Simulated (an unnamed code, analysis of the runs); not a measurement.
# Scatterers in a linear Tc chain, part 3 of 6

Which defect blocks the current most, and in which spin?

unnamed code; DFT RPBE, plane waves, PAW; relaxation of a chain's period (the session's first sound run).

So far. Step 3 (The wire at its relaxed period): At the computed energy nearest the Fermi level there are 6 channels a spin, and the thermal average gives 6.00 G₀. Step 4 (Relaxation of the scattering region, 13 atoms, defect S …): The largest force component on a free atom ends at 0.020 eV/Å, under the limit of 0.03. S ends nearest to Tc at 2.24 Å and Tc at 2.25 Å.

## Step 5: Transmission, 13 atoms, defect S set into the chain

This step: DFT RPBE, plane waves, PAW; transmission of a junction in a chain (unnamed code).

The cell is now read as a scatterer between two semi-infinite leads, named by two sites one period apart. The scattering states in its self-consistent potential are matched to the leads' states at each energy. One point across is taken, as for a wire in vacuum.

Contents of input.yaml:

```yaml
crystal:
  lattice:
    - [7.5, 0.0, 0.0]
    - [0.0, 7.5, 0.0]
    - [0.0, 0.0, 28.2248045089]
  atoms:
    - { symbol: Tc, position: [0.5, 0.5, 0.0] }
    - { symbol: Tc, position: [0.5, 0.5, 0.077269518] }
    - { symbol: Tc, position: [0.5, 0.5, 0.154539036] }
    - { symbol: Tc, position: [0.5, 0.5, 0.231808554] }
    - { symbol: Tc, position: [0.5, 0.5, 0.3036102235] }
    - { symbol: Tc, position: [0.5, 0.5, 0.389173784] }
    - { symbol: Tc, position: [0.5, 0.5, 0.4583841559] }
    - { symbol: Tc, position: [0.5, 0.5, 0.6173577047] }
    - { symbol: Tc, position: [0.5, 0.5, 0.687092599] }
    - { symbol: Tc, position: [0.5, 0.5, 0.768191446] }
    - { symbol: Tc, position: [0.5, 0.5, 0.845460964] }
    - { symbol: Tc, position: [0.5, 0.5, 0.922730482] }
    - { symbol: S, position: [0.5, 0.5, 0.5377687988] }
kpoints:
  mp_grid: { grid: [1, 1, 5] }
scf:
  occupations: { method: fermi_dirac, width: 0.05 }
hamiltonian:
  xc: rpbe
output:
  transmission:
    e_range: [-2, 2]
    de: 0.035
    kmesh: [1, 1]
    reduced_basis: true
    leads: [[11, 0]]
  dos: { projected: true, e_range: [-4, 3] }
  write_potential: true
  write_density: true
  volumetric_format: npy
  elf: true
```

Run with:

```sh
$ dft run input.yaml --threads 4 --pin off --max-ram 8192MiB --backend cpu --events-out ev --progress --plain --runs-dir out
```

Numbers of over 12 decimals in the logs are rounded to 6 here.

What it wrote:

```text
[...]
Crystal: 13 atoms, lattice volume = 1587.645 Å³
Basis set: ecut = 500 eV, 40439 PW (Γ)
Bands: 112, of which v1, the nominal top of the filled ones, is band 93 counted from 1 (92 counted from 0)
Symmetry: 8 space group operations
[...]
k-points: 3 of 5 (time reversal used)
[...]
SCF iter   1: F=—  HF=-65733.974380 eV  |F-HF|=—  |Δ(HF+E_count)|=         —  Δρ=3.86e-2  dr2=8.26e1  ethr=3.10e-3  ⟨swp⟩=6.7  Hψ=1197  notcnv=0
[...]
SCF iter  16: F=-65721.366711 eV  HF=-65721.366711 eV  |F-HF|=5.49e-8  |Δ(HF+E_count)|=  1.46e-10  Δρ=1.05e-6  dr2=5.76e-8  ethr=5.38e-11  ⟨swp⟩=4.7  Hψ=988  notcnv=0
SCF 1 converged in 16 iterations: F = -65721.366711 eV  dr2 = 5.76e-8
[...]
transmission: 38 of 228 steps passed
transmission: 76 of 228 steps passed
[...]
transmission: 228 of 228 steps passed
WARN: The output density's exchange-correlation potential varies sharply where the density is thin. Do not read a vacuum level from v_tot or v_xc, or from such a field of the output density. On a cell that repeats whose density bears no net charge and no dipole along the vacuum's axis use v_es (v_loc + v_h of the components); under efield.dipole_correction with no amplitude use v_es + v_field, which holds any externa [...]
SCF converged after 16 iterations
Free energy (F): -65721.366711 eV
[...]
Internal energy: -65721.045235 eV  (E = F + TS)
E sigma→0 (E₀):  -65721.205973 eV
Entropy (-TS):   -0.321476 eV (-24.729 meV/atom)
Fermi energy:    -1.427106 eV
[...]
--- Band table (eV) ---
  k-point 0: bands = [... 89 lower, -1.6732, -1.6176, -1.4574, -1.4574, -1.4471, -1.4420, -1.4381, -1.2906, ... 15 higher]
  k-point 1: bands = [... 89 lower, -1.6714, -1.5984, -1.4515, -1.4461, -1.3807, -1.3726, -1.3726, -1.2861, ... 15 higher]
  k-point 2: bands = [... 89 lower, -1.6685, -1.5769, -1.4584, -1.4525, -1.2789, -1.2753, -1.2687, -1.2207, ... 15 higher]
--- Transmission ---
  basis      : 593 plane waves across, 38 finite elements along
  points     : 1, standing for a mesh of 1 x 1
[...]
crystal 0  : Tc1, at the sites [11, 0], period 2.1809 Å, over 15.27 Å; its Hamiltonian steps by up to 23.9 meV
[...]
filled         : 30.3 meV over the level at which it is neutral
    channels       : 6.000000e0 a spin
[...]
junction   : crystal 0 to crystal 0, 0.54 to 26.59 Å
    transmission   : 6.128621e-1 a spin
    error estimate : 1.379391e-4 a spin from the reduction of the transverse basis, at the most 6.384553e-4 at -1.545000 eV
    conductance    : 8.4915e13 S/m² at 300 K (8.4982e13 on every other energy)
    error estimate : 0.1 % from the energy spacing and 0.0 % from band edges of the leads and from resonances (wavevectors taken as independent; lower de), 0.0 % from the reduction of the transverse basis, 5.6 % from the steps of its leads' Hamiltonians or their offsets (lay more layers), 3.5 % from the distance to neutral
    resistance     : 1.0567e-2 Ω µm² beyond half of each lead's own
```

The job ended after 73 s (4 threads of Arm Neoverse V2, shared host; peak memory 3.2 GiB).

Numbers from this step:

| Property | Result |
| --- | --- |
| energy at zero smearing | -65721.2060 eV |
| transmission at the energy nearest the Fermi level, one spin | 0.6129 |
| step of the lead's Hamiltonian | 23.9 meV |
| conductance of the junction | 0.6165 G₀ |

Table of transmission, one spin by energy, zero at the Fermi level:

energy (eV), transmission, one spin and a bar from the least value:
```
   -2.000       0.92 ################
   -1.895       0.55 ########
   -1.790       0.35 ####
   -1.685       0.25 #
   -1.615       0.21 #
   -1.545       0.35 ####
   -1.510       0.18 
   -1.405       0.20 
   -1.300       0.21 #
   -1.195       0.23 #
   -1.090       0.24 #
   -0.985       0.26 ##
   -0.915       0.27 ##
   -0.810       0.29 ##
   -0.705       0.31 ###
   -0.600       0.34 ###
   -0.495       0.37 ####
   -0.390       0.41 #####
   -0.285       0.45 ######
   -0.215       0.48 ######
   -0.110       0.54 ########
   -0.005       0.61 #########
    0.100       0.69 ###########
    0.205       0.74 ############
    0.310       0.82 #############
    0.415       0.91 ###############
    0.485       0.98 #################
    0.590       1.09 ###################
    0.695       1.21 ######################
    0.800       1.33 ########################
    0.905       1.43 ##########################
    1.010       1.52 ############################
    1.115       1.58 #############################
    1.185       1.60 ##############################
    1.255       1.61 ##############################
    1.290       1.61 ##############################
    1.395       1.60 ##############################
    1.500       1.56 #############################
    1.605       1.52 ############################
    1.710       1.48 ###########################
    1.815       1.45 ###########################
    1.885       1.42 ##########################
```

Table of open channels of the lead, one spin by energy, zero at the Fermi level:

```tsv
energy (eV)	open channels of the lead, one spin
-2.00	3
-1.90	3
-1.79	3
-1.69	3
-1.58	3
-1.48	4
-1.37	5
-1.23	6
-1.12	6
-1.02	6
-0.92	6
-0.81	6
-0.70	6
-0.60	6
-0.49	6
-0.39	6
-0.28	6
-0.18	6
-0.07	6
-0.01	6
0.07	6
0.17	6
0.28	6
0.38	6
0.48	6
0.59	6
0.69	6
0.80	4
0.91	4
1.01	4
1.11	4
1.22	4
1.36	4
1.47	4
1.57	4
1.68	4
1.78	4
1.89	4
1.99	4
```

Projected DOS an atom over height of the atomic layer and energy from the Fermi level. Layers: Tc Tc Tc Tc Tc Tc Tc S Tc Tc Tc Tc Tc (hydrogen named only where alone); broadened by a Gaussian of 0.15 eV, since few k-points sample the long cell.

Values in states/eV, 22 rows by 13 columns, each cell a mean:
```
0.75 0.68 0.62 0.41 0.32 1.32 1.25 0.16 0.95 1.00 0.30 0.42 0.75
0.54 0.66 1.05 0.86 0.38 1.40 1.53 0.31 0.92 0.86 0.38 0.93 1.05
1.57 1.78 2.03 1.97 1.30 1.40 1.79 0.34 1.35 1.16 1.28 2.07 1.94
2.55 2.64 2.99 3.18 2.62 1.30 1.37 0.11 1.56 1.76 2.95 3.21 2.75
2.36 2.12 1.47 2.05 2.53 1.88 1.65 0.17 2.18 2.42 2.59 1.91 1.77
2.57 3.03 1.91 2.32 2.50 3.68 3.98 0.33 3.59 2.82 2.27 3.02 1.96
2.23 2.41 2.13 2.09 2.60 2.38 3.15 0.13 3.19 1.69 3.12 2.45 1.95
1.65 1.17 2.49 0.64 1.79 0.58 0.85 0.08 1.34 0.59 2.66 0.91 2.04
2.35 1.50 3.76 0.35 1.92 0.41 0.39 0.31 0.90 0.57 3.25 1.16 2.96
2.34 3.48 2.80 0.76 2.17 0.40 0.50 0.38 0.96 0.44 3.45 3.05 2.46
3.80 4.00 1.96 2.36 2.28 0.73 0.67 0.15 0.83 0.79 2.64 4.58 3.57
3.05 2.54 2.75 5.20 3.32 2.18 1.82 0.15 2.43 3.35 1.67 2.52 3.19
1.45 1.16 2.37 3.08 3.01 5.65 4.14 1.04 4.00 5.86 1.80 1.06 1.37
1.14 0.50 1.51 0.60 1.33 2.82 2.04 1.82 1.05 1.56 1.21 0.80 0.83
0.52 0.55 0.74 0.32 0.50 1.15 0.58 3.30 0.49 0.98 0.71 0.44 0.71
0.36 0.57 0.68 0.29 0.44 1.19 0.47 4.08 0.50 1.13 0.71 0.30 0.81
0.25 0.40 0.24 0.21 0.25 0.41 0.27 1.01 0.25 0.35 0.34 0.34 0.25
0.81 1.76 0.39 0.59 0.75 0.34 0.39 0.47 0.47 0.20 0.98 1.68 0.24
0.90 2.08 0.49 0.56 0.87 0.32 0.32 0.60 0.48 0.16 1.18 1.95 0.27
0.47 0.52 0.20 0.38 0.35 0.22 0.22 0.26 0.22 0.16 0.35 0.68 0.45
1.54 0.37 0.29 1.42 0.78 0.35 0.59 0.27 0.52 0.49 0.36 1.50 2.17
1.32 0.35 0.26 1.18 0.67 0.31 0.49 0.26 0.45 0.43 0.35 1.28 1.84
```
Columns: height of the atomic layer (Å) from 0 to 26.0 (not evenly spaced); rows upwards: energy from the Fermi level (eV) from -3.98 to 1.47.

Electrostatic potential energy in the ca plane at fractional y = 0.500, with atoms of Tc and S within 0.2 Å of it. With pseudopotentials it is smooth inside the atoms' cores, unlike the true potential.

Ten even steps from '0' (-124 eV) to '9' (3 eV), each cell a mean:
```
99999999999999999999999999999999999999999999
99999999999999999999999999999999999999999999
99999999999999999999999999999999999999999999
99999999999999999999999999999999999999999999
99999999999999999999999999999999999999999999
99999999999999999999999999999999999999999999
99999999999999999999999999999999999999999999
87789987899987789987789998899987789887899987
52268731379862158741379876689852258731478851
20037500058830017500058867778730027500068710
30048610168840037610168866678840047610178730
75578865689975578865689987789975578865689875
98899998999998899998899999999998899998999998
99999999999999999999999999999999999999999999
99999999999999999999999999999999999999999999
99999999999999999999999999999999999999999999
99999999999999999999999999999999999999999999
99999999999999999999999999999999999999999999
99999999999999999999999999999999999999999999
99999999999999999999999999999999999999999999
```
Columns run along c (16.0 Å, from fractional 0.21 to 0.78 of the cell; values clipped at the 3rd and 97th percentile), rows up along a (7.5 Å). Atoms in or near the plane, at fractional coordinates: Tc at (0.23, 0.50), Tc at (0.30, 0.50), Tc at (0.39, 0.50), Tc at (0.46, 0.50), Tc at (0.62, 0.50), Tc at (0.69, 0.50), Tc at (0.77, 0.50), S at (0.54, 0.50).

Valence density in the ca plane at fractional y = 0.500, with atoms of Tc and S within 0.2 Å of it. It is the smooth field of the valence electrons, not physical close to the nuclei.

Values in e/Å³, 11 rows by 16 columns, each cell a mean:
```
0.0 0.0 0.0 0.0 0.0 0.0 0.0 0.0 0.0 0.0 0.0 0.0 0.0 0.0 0.0 0.0
0.0 0.0 0.0 0.0 0.0 0.0 0.0 0.0 0.0 0.0 0.0 0.0 0.0 0.0 0.0 0.0
0.0 0.0 0.0 0.0 0.0 0.0 0.0 0.0 0.0 0.0 0.0 0.0 0.0 0.0 0.0 0.0
0.2 0.2 0.2 0.1 0.2 0.2 0.2 0.2 0.1 0.2 0.1 0.2 0.2 0.2 0.1 0.2
3.6 1.5 3.5 1.4 1.9 3.2 2.1 3.0 0.6 0.9 0.6 3.7 1.5 3.8 1.1 2.8
6.3 3.0 6.2 2.8 3.6 5.5 4.1 5.2 0.9 0.7 1.1 6.5 3.0 6.6 2.2 5.1
2.0 0.9 2.0 0.8 1.0 1.8 1.2 1.7 0.5 0.8 0.4 2.1 0.9 2.1 0.6 1.6
0.1 0.1 0.1 0.1 0.1 0.1 0.1 0.1 0.1 0.1 0.1 0.1 0.1 0.1 0.1 0.1
0.0 0.0 0.0 0.0 0.0 0.0 0.0 0.0 0.0 0.0 0.0 0.0 0.0 0.0 0.0 0.0
0.0 0.0 0.0 0.0 0.0 0.0 0.0 0.0 0.0 0.0 0.0 0.0 0.0 0.0 0.0 0.0
0.0 0.0 0.0 0.0 0.0 0.0 0.0 0.0 0.0 0.0 0.0 0.0 0.0 0.0 0.0 0.0
```
Columns run along c (16.0 Å, from fractional 0.21 to 0.78 of the cell), rows up along a (7.5 Å). Atoms in or near the plane, at fractional coordinates: Tc at (0.23, 0.50), Tc at (0.30, 0.50), Tc at (0.39, 0.50), Tc at (0.46, 0.50), Tc at (0.62, 0.50), Tc at (0.69, 0.50), Tc at (0.77, 0.50), S at (0.54, 0.50).

ELF in the ca plane at fractional y = 0.500, with atoms of Tc and S within 0.2 Å of it. It is the smooth field of the valence electrons, not physical close to the nuclei.

Ten even steps from '0' (0.00) to '9' (0.85), each cell a mean:
```
00000000000000000000000000000000000000000000
00000000000000001000000000000000000000000000
01111111000011111111000000000000111111111111
11122211111111122221000001100001122221111111
22233322122222234321100123321011234322223222
22234422223322234432111356642111234422234322
22234322223322234432212689974112334422224322
45543356533335544356523899995236644456433345
78863588853368874478853896796378864588853478
84574673763485375673674860286484484663763573
86774676863477674576863873496477674676863586
57753467743357764468733899996257753468633367
23334333323323334334313799985223334333224333
22234422223321234432112578763112234422234322
22234322223322234422111244431111234422223322
21223221112221223321100112110001223321122211
11111111111111112211000000000001122211111111
00000110000000111110000000000000111110000001
00000000000000000000000000000000000000000000
00000000000000000000000000000000000000000000
```
Columns run along c (16.0 Å, from fractional 0.21 to 0.78 of the cell), rows up along a (7.5 Å). Atoms in or near the plane, at fractional coordinates: Tc at (0.23, 0.50), Tc at (0.30, 0.50), Tc at (0.39, 0.50), Tc at (0.46, 0.50), Tc at (0.62, 0.50), Tc at (0.69, 0.50), Tc at (0.77, 0.50), S at (0.54, 0.50).

By hand: the program gives 8.4915 × 10^13 S/m² over the cell's cross-section of 56.25 Å² = 5.625 × 10^-19 m², so one cell conducts 4.776 × 10^-5 S. Divided by G0 = 2e²/h = 7.748 × 10^-5 S this is 0.616 G0, a resistance of 20.9 kΩ.

The conductance is 0.616 G₀, with 6 channels a spin open in the lead. The lead's Hamiltonian steps by 23.9 meV, which the program lets pass, though it counts in the error estimate. The largest term of the program's error estimate is 6 %.

## Step 6: Conductance and thermopower from T(E), 13 atoms

This step: Landauer integrals over the computed T(E), interpolated linearly between its energies (analysis of the runs above).

Conductance and thermopower are moments of T(E) over the thermal window; sliding the window along E stands for a gate that leaves T(E) rigid.

This step gave:

```yaml
conductance_at_300_k_interpolated_from_t_e: 0.6164 G₀
thermopower_at_300_k: -8.435 μV/K
lorenz_number_over_l0: 0.9955
```

T(E) held rigid; rough near sharp steps of T(E). Table of conductance at 300 K by shift of the leads' level:

shift of the leads' level (eV), conductance at 300 K (G₀) and a bar from the least value:
```
    -1.65       0.24 #
    -1.55       0.24 #
    -1.45       0.20 
    -1.40       0.20 
    -1.30       0.22 
    -1.20       0.23 #
    -1.10       0.24 #
    -1.05       0.25 #
    -0.95       0.26 #
    -0.85       0.28 ##
    -0.75       0.30 ##
    -0.65       0.33 ###
    -0.60       0.34 ###
    -0.50       0.37 ####
    -0.40       0.40 ####
    -0.30       0.44 #####
    -0.20       0.49 ######
    -0.15       0.52 #######
    -0.05       0.58 ########
     0.05       0.65 ##########
     0.15       0.71 ###########
     0.20       0.74 ############
     0.30       0.81 #############
     0.40       0.90 ###############
     0.50       1.00 #################
     0.60       1.11 ###################
     0.65       1.16 ####################
     0.75       1.27 #######################
     0.85       1.38 #########################
     0.95       1.47 ###########################
     1.05       1.54 #############################
     1.10       1.57 #############################
     1.20       1.60 ##############################
     1.30       1.61 ##############################
     1.40       1.59 ##############################
     1.45       1.58 #############################
     1.55       1.54 #############################
     1.65       1.51 ############################
```

T(E) held rigid; rough near sharp steps of T(E). Table of thermopower at 300 K by shift of the leads' level:

shift of the leads' level (eV), thermopower at 300 K (μV/K) and a bar from the least value:
```
    -1.65       12.7 ##############################
    -1.55        2.8 ################
    -1.40       -3.0 ########
    -1.30       -4.1 #######
    -1.20       -4.2 ######
    -1.10       -4.4 ######
    -0.95       -4.6 ######
    -0.85       -5.0 #####
    -0.75       -5.3 #####
    -0.65       -5.8 ####
    -0.50       -6.3 ###
    -0.40       -6.7 ###
    -0.30       -7.1 ##
    -0.15       -8.1 #
    -0.05       -8.7 
     0.05       -7.6 ##
     0.15       -6.1 ####
     0.30       -7.1 ##
     0.40       -7.5 ##
     0.50       -7.6 ##
     0.65       -7.0 ##
     0.75       -6.2 ###
     0.85       -5.2 #####
     0.95       -4.1 ######
     1.10       -2.3 #########
     1.20       -1.0 ###########
     1.30        0.3 #############
     1.40        1.2 ##############
     1.55        1.7 ###############
     1.65        1.8 ###############
```

The two levels move by half the bias each and T(E) is held rigid. Current from the zero-bias T(E) against bias:

```tsv
bias (V)	current from the zero-bias T(E) (μA)
0.000	0
0.100	4.78
0.200	9.55
0.300	14.3
0.400	19.1
0.500	23.9
0.600	28.7
0.700	33.6
0.800	38.6
0.900	43.7
1.000	49.0
1.100	54.4
1.200	59.9
1.300	65.6
1.400	71.4
1.500	77.4
1.600	83.6
1.700	90.0
1.800	96.5
1.900	103
2.000	110
```

By hand, Mott's formula: S = −(π²k²T/3e) d ln T/dE, and π²k²T/3e = 7.33 μV/K × eV at 300 K. The computed T is 0.562 at -0.075 eV and 0.664 at +0.065 eV, so d ln T/dE ≈ 1.19 per eV and S ≈ -8.72 μV/K, against -8.43 from the integrals.

The thermopower is -8.43 μV/K. The Lorenz ratio is 1.00, where the Wiedemann-Franz law gives 1. Moving the level by up to 0.1 eV either way gives -8.7 to -6.6 μV/K.

(Part 3 of 6 ends here.)

[Logs are printed without paths, hosts, clocks, repeated set-up lines and the standing remarks that a program may print on its own settings, such as how far it seeks lower states.]

[Hosts, paths, dates, database ids (printed as entryN), source tags and the programs' standing remarks are cut or masked in the printed files.]
